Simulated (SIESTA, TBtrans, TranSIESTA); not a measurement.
# Sb chain with one bond drawn out by 2.0 Å: electron transport, part 2 of 5

Wanted: T(E) and the current-voltage curve of Sb chain with one bond drawn out by 2.0 Å. The current runs along the third cell vector; the first and last atoms are layers of the leads.

SIESTA 5.4.2, TranSIESTA 5.4.2 and TBtrans 5.4.2; PBEsol, numerical atomic orbitals (SZP), PseudoDojo norm-conserving files converted to PSML; Green functions with half-infinite leads (the session's first sound run).

So far. Step 2 (The electrode): SIESTA lists orbital radii in bohr. The longest on the lead's atoms, 6.78 bohr, is 3.59 Å, so two such orbitals overlap up to 7.17 Å; the nearest atoms of layers two apart are 11.00 Å apart. The projectors of the pseudopotentials let the Hamiltonian reach a little farther than the overlap. Step 3 (The junction at zero bias): The open region is not held to a fixed charge; it ends 0.062 electron under neutrality, which can shift levels.

## 4. Transmission at zero bias

This step: PBEsol, numerical atomic orbitals (SZP), PseudoDojo norm-conserving files converted to PSML; open system by non-equilibrium Green functions (TBtrans 5.4.2).

With the Hamiltonian fixed, the transmission follows on an energy grid along the real axis; no further self-consistency is needed.

TBT.fdf

```
TS.Voltage 0 eV
%block TBT.k
  1 0 0 0.0
  0 1 0 0.0
  0 0 1 0.0
%endblock TBT.k
%block TBT.Contour.line
  from -2.0125 eV to 2.0125 eV
  delta 0.025 eV
  method mid-rule
%endblock TBT.Contour.line
TBT.T.Bulk true
TBT.DOS.Gf true
TBT.T.Eig 3
TBT.Elecs.Eta 0.0001 eV
TBT.DOS.A true
TBT.Current.Orb true
%include DEV.fdf
```

Command:

```bash
$ OMP_NUM_THREADS=1 mpirun -n 2 tbtrans TBT.fdf > main.tbt0.out
```

Log:

```text
[set-up: chosen lines alone; mixer, timer, moment and ruler lines and repeats of a warning are left out throughout]
                           *  WELCOME TO TBtrans  *
reinit: Reading from file TBT.fdf
reinit: System Label: DEV
tbt: Number of transport k-points = 1
tbt: Electronic temperature (reference)             =  300.0000 K
tbt: No applied bias
tbt:           >> Electrodes <<
tbt: >> Left
tbt:   Chemical shift                               =    0.000000 eV
tbt:   Electronic temperature                       =  300.000000 K
tbt:   Electrode self-energy imaginary Eta          =  0.1000E-03 eV
tbt: >> Right
tbt:   Chemical shift                               =    0.000000 eV
tbt:   Electronic temperature                       =  300.000000 K
tbt:   Electrode self-energy imaginary Eta          =  0.1000E-03 eV
ts:              >> TBtrans contour <<
 Left principal cell is perfect!
 Right principal cell is perfect!
Region (4): [A]-device
  [ 4 -- 7 ]
  [ 1 -- 3 ]
  [ 4 -- 5 ]
  [ 8 -- 10 ]
  [ 6 -- 7 ]
Region (4): [TRI] device region
tbt: [memory] sum of electrode and sparse: 403.758 kB
tbt: Estimated file size of DEV.TBT.nc: 1.296 MB
[...]
Currents (ensure entire Fermi function window):
Left -> Right, V [V] / I [A]:  0.00000     V /  0.00000     A
Left -> Right, V [V] / P [W]:  0.00000     V /  0.00000     W
```

It took 1.5 s on 2 MPI ranks of Arm Neoverse V1, shared host; peak memory 0.18 GiB.

This step gave:

```
transmission at the Fermi level : 0.1030
open channels of the lead       : 2.999
conductance                     : 0.1030 G₀
thermopower                     : -3.408 μV/K
```

One spin. Transmission against energy, zero at the Fermi level:

energy (eV), transmission and a bar from the least value:
```
   -2.000      0.031 
   -1.900      0.033 
   -1.800      0.035 #
   -1.700      0.037 #
   -1.600      0.039 ##
   -1.500      0.041 ###
   -1.400      0.044 ###
   -1.300      0.047 ####
   -1.200      0.050 #####
   -1.100      0.053 ######
   -1.000      0.056 ######
   -0.900      0.060 #######
   -0.800      0.064 ########
   -0.700      0.068 ##########
   -0.600      0.073 ###########
   -0.500      0.078 ############
   -0.400      0.083 #############
   -0.300      0.088 ###############
   -0.200      0.093 ################
   -0.100      0.098 #################
    0.000      0.103 ##################
    0.100      0.108 ####################
    0.200      0.112 #####################
    0.300      0.116 ######################
    0.400      0.120 #######################
    0.500      0.124 ########################
    0.600      0.127 #########################
    0.700      0.130 #########################
    0.800      0.133 ##########################
    0.900      0.136 ###########################
    1.000      0.138 ############################
    1.100      0.141 ############################
    1.200      0.143 #############################
    1.300      0.144 #############################
    1.400      0.146 ##############################
    1.500      0.147 ##############################
    1.600      0.148 ##############################
    1.625      0.148 ##############################
    1.700      0.147 ##############################
    1.800      0.146 ##############################
    1.900      0.144 #############################
    2.000      0.141 ############################
```

Mulliken DOS an atom, one spin over height of the atomic layer and energy from the Fermi level.

Values in states/eV, 22 rows by 4 columns, each cell a mean:
```
0.38 0.22 0.22 0.38
0.68 0.34 0.34 0.68
0.77 0.42 0.42 0.77
0.78 0.48 0.48 0.78
0.73 0.54 0.54 0.73
0.66 0.59 0.59 0.66
0.56 0.64 0.64 0.56
0.44 0.70 0.70 0.44
0.33 0.75 0.75 0.33
0.22 0.80 0.80 0.22
0.15 0.84 0.84 0.15
0.12 0.87 0.87 0.12
0.15 0.88 0.88 0.15
0.25 0.86 0.86 0.25
0.41 0.84 0.84 0.41
0.63 0.79 0.79 0.63
0.88 0.75 0.75 0.88
1.17 0.71 0.71 1.17
1.48 0.66 0.66 1.48
1.14 0.44 0.44 1.14
0.08 0.12 0.12 0.08
0.09 0.12 0.12 0.09
```
Columns: height of the atomic layer (Å) from 9.62 to 19.9 (not evenly spaced); rows upwards: energy from the Fermi level (eV) from -2 to 2.

One spin. Open channels of the lead against energy, zero at the Fermi level:

energy (eV), open channels of the lead and a bar from the least value:
```
   -2.000       1.00 
   -1.900       1.00 
   -1.800       1.00 
   -1.700       1.00 
   -1.600       2.99 ##############################
   -1.500       3.00 ##############################
   -1.400       3.00 ##############################
   -1.300       3.00 ##############################
   -1.200       3.00 ##############################
   -1.100       3.00 ##############################
   -1.000       3.00 ##############################
   -0.900       3.00 ##############################
   -0.800       3.00 ##############################
   -0.700       3.00 ##############################
   -0.600       3.00 ##############################
   -0.500       3.00 ##############################
   -0.400       3.00 ##############################
   -0.300       3.00 ##############################
   -0.200       3.00 ##############################
   -0.100       3.00 ##############################
    0.000       3.00 ##############################
    0.100       3.00 ##############################
    0.200       3.00 ##############################
    0.300       3.00 ##############################
    0.400       3.00 ##############################
    0.500       3.00 ##############################
    0.600       3.00 ##############################
    0.700       3.00 ##############################
    0.800       3.00 ##############################
    0.900       3.00 ##############################
    1.000       3.00 ##############################
    1.100       3.00 ##############################
    1.200       3.00 ##############################
    1.300       3.00 ##############################
    1.400       3.00 ##############################
    1.500       3.00 ##############################
    1.600       3.00 ##############################
    1.700       3.00 ##############################
    1.800       3.00 ##############################
    1.900       3.00 ##############################
    2.000       1.00
```

One spin; device region. The density of states, device by energy, zero at the Fermi level; read off at these points:

energy (eV), density of states, device (states/eV) and a bar:
```
    -2.00       0.41 #
    -1.90       0.41 #
    -1.80       0.41 #
    -1.70       0.40 #
    -1.60       2.48 ################
    -1.50       4.49 ##############################
    -1.48       4.50 ##############################
    -1.40       4.36 #############################
    -1.30       4.07 ###########################
    -1.20       3.77 #########################
    -1.10       3.49 #######################
    -1.00       3.23 #####################
    -0.90       3.00 ###################
    -0.80       2.78 ##################
    -0.70       2.59 ################
    -0.60       2.42 ###############
    -0.50       2.28 ##############
    -0.40       2.16 #############
    -0.30       2.07 #############
    -0.20       2.01 ############
    -0.10       1.97 ############
     0.00       1.96 ############
     0.10       1.98 ############
     0.20       2.01 ############
     0.30       2.06 #############
     0.40       2.12 #############
     0.50       2.19 #############
     0.60       2.26 ##############
     0.70       2.33 ##############
     0.80       2.39 ###############
     0.90       2.45 ###############
     1.00       2.49 ################
     1.10       2.53 ################
     1.20       2.54 ################
     1.23       2.54 ################
     1.30       2.54 ################
     1.40       2.51 ################
     1.50       2.45 ###############
     1.60       2.34 ###############
     1.70       2.18 #############
     1.80       1.92 ############
     1.90       1.51 #########
     2.00       0.30
```

The eigenchannel transmission by energy, zero at the Fermi level:

| energy (eV) | channel 1 | channel 2 = channel 3 |
| --- | --- | --- |
| -2.000 | 0.0314 | 1.8e-14 |
| -1.900 | 0.0332 | 4.8e-14 |
| -1.800 | 0.0350 | 1.8e-13 |
| -1.700 | 0.0368 | 1.6e-12 |
| -1.600 | 0.0387 | 3.2e-5 |
| -1.500 | 0.0407 | 3.4e-4 |
| -1.400 | 0.0428 | 6.3e-4 |
| -1.300 | 0.0449 | 9.5e-4 |
| -1.200 | 0.0471 | 0.00132 |
| -1.100 | 0.0493 | 0.00176 |
| -1.000 | 0.0517 | 0.00230 |
| -0.900 | 0.0540 | 0.00296 |
| -0.800 | 0.0565 | 0.00373 |
| -0.700 | 0.0590 | 0.00463 |
| -0.600 | 0.0616 | 0.00564 |
| -0.500 | 0.0641 | 0.00676 |
| -0.400 | 0.0668 | 0.00794 |
| -0.300 | 0.0696 | 0.00915 |
| -0.200 | 0.0724 | 0.0103 |
| -0.100 | 0.0752 | 0.0114 |
| 0.000 | 0.0781 | 0.0125 |
| 0.100 | 0.0810 | 0.0133 |
| 0.200 | 0.0840 | 0.0140 |
| 0.300 | 0.0870 | 0.0146 |
| 0.400 | 0.0901 | 0.0150 |
| 0.500 | 0.0931 | 0.0152 |
| 0.600 | 0.0962 | 0.0154 |
| 0.700 | 0.0993 | 0.0154 |
| 0.800 | 0.102 | 0.0152 |
| 0.900 | 0.106 | 0.0150 |
| 1.000 | 0.109 | 0.0147 |
| 1.100 | 0.112 | 0.0143 |
| 1.200 | 0.115 | 0.0137 |
| 1.300 | 0.118 | 0.0130 |
| 1.400 | 0.122 | 0.0122 |
| 1.500 | 0.125 | 0.0111 |
| 1.600 | 0.128 | 0.00975 |
| 1.700 | 0.131 | 0.00806 |
| 1.800 | 0.135 | 0.00594 |
| 1.900 | 0.138 | 0.00326 |
| 2.000 | 0.141 | 2.2e-8 |

The conductance is 0.103 G0. The largest eigenchannels at the Fermi level pass 0.078, 0.012 and 0.012. The thermopower is negative, since T(E) rises through the Fermi level. By hand: With G0 = 2e²/h = 77.48 µS, G = 0.103 × 77.48 µS = 7.98 µS, a resistance of 125 kΩ. Mott's formula S = −(π²k²T/3e) d ln T/dE has the factor 7.33 µV/K × eV at 300 K; T(−0.05 eV) = 0.1006 and T(+0.05 eV) = 0.1054 give a slope of 0.466 per eV and S ≈ -3.41 µV/K, against -3.41 from the full integral. The shot noise follows from the channels: F = ΣT(1 − T)/ΣT = 0.0966 / 0.103 = 0.94.

(Part 2 of 5 ends here.)

[Logs are printed without paths, hosts, clocks, repeated set-up lines and the standing remarks that a program may print on its own settings, such as how far it seeks lower states.]

[Hosts, paths, dates, database ids (printed as entryN), source tags and the programs' standing remarks are cut or masked in the printed files.]

[The hand estimate by Mott's formula is printed only where it lies within 25 % of the full integral.]
